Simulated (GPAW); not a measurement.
**wurtzite (AlN)₁₋ₓ(ScN)ₓ at x = 0: the N K absorption edge**

Symmetry: P6_3mc, No. 186, hexagonal system. Conventional cell: a = 3.112 Å, b = 3.112 Å, c = 4.982 Å, α = 90.00°, β = 90.00°, γ = 120.00°. Nearest to Al lie 4 N at 1.89 to 1.90 Å. Nearest to N lie 4 Al at 1.89 to 1.90 Å. Farther neighbours and most contacts between anions are not listed.

* method: X-ray absorption from dipole matrix elements to empty bands, plane-wave PAW LDA (and 2 further levels or steps)
* program: GPAW 26.7.0
* settings of one run: absorber element N, edge K, core hole XCH, cutoff 500 eV, 3×3×3 k-mesh, smearing width 0.04 eV, charge keyword -1 e, hole distance 4.982 Å, k mesh spectrum 4×4×4, empty bands 87, core width tabulated 0.1163 eV
* cost: 6 runs, 5.3 min in all on 4 MPI ranks of Arm Neoverse V1, shared host (the runs of this entry)
* notes: The holes are only 5.0 Å apart, so the shape is probably not converged with cell size; no larger cell was run here. The mesh is coarse (0.32 Å⁻¹ between points), so small maxima may be mesh ripples.
* absorber and edge: N K, atom 2 of the ground-state input (counted from 1)
* surroundings: 3 Al at 1.89 Å and 1 Al at 1.90 Å (tetrahedral)
* highest intensity below 16 eV: 4.8 eV above the zero, height 2.32
* photon energy of the zero, with the added terms: 395.8 eV (raw 403.6 eV; LDA puts this hole about 4 eV below PBE, itself good to a few eV)

The N K edge of atom 2, with 3 Al at 1.89 Å and 1 Al at 1.90 Å (tetrahedral), has its highest intensity of the first 16 eV at 4.8 eV above the zero, near 401 eV in photon energy (LDA puts this hole about 4 eV below PBE, itself good to a few eV), 2.3 times the mean level of the first 20 eV (Gaussian full width 0.9 eV up to 4 eV, rising linearly to 3.5 eV at 25 eV). At the N K edge of atom 2 polarisation matters most near 4.5 eV, where the curves differ by 0.9 on this scale.

[Hosts, paths, dates, database ids (printed as entryN), source tags and the programs' standing remarks are cut or masked in the printed files.]

[Lists of maxima count a maximum above −3 eV only where it reaches 4 % of the highest in the window and stands out from its surroundings by 2 % of it (1.5 % where it reaches 55 %); shoulders and weaker maxima are passed over, and of the rest the first, up to two pre-edge ones and the few strongest are named.]
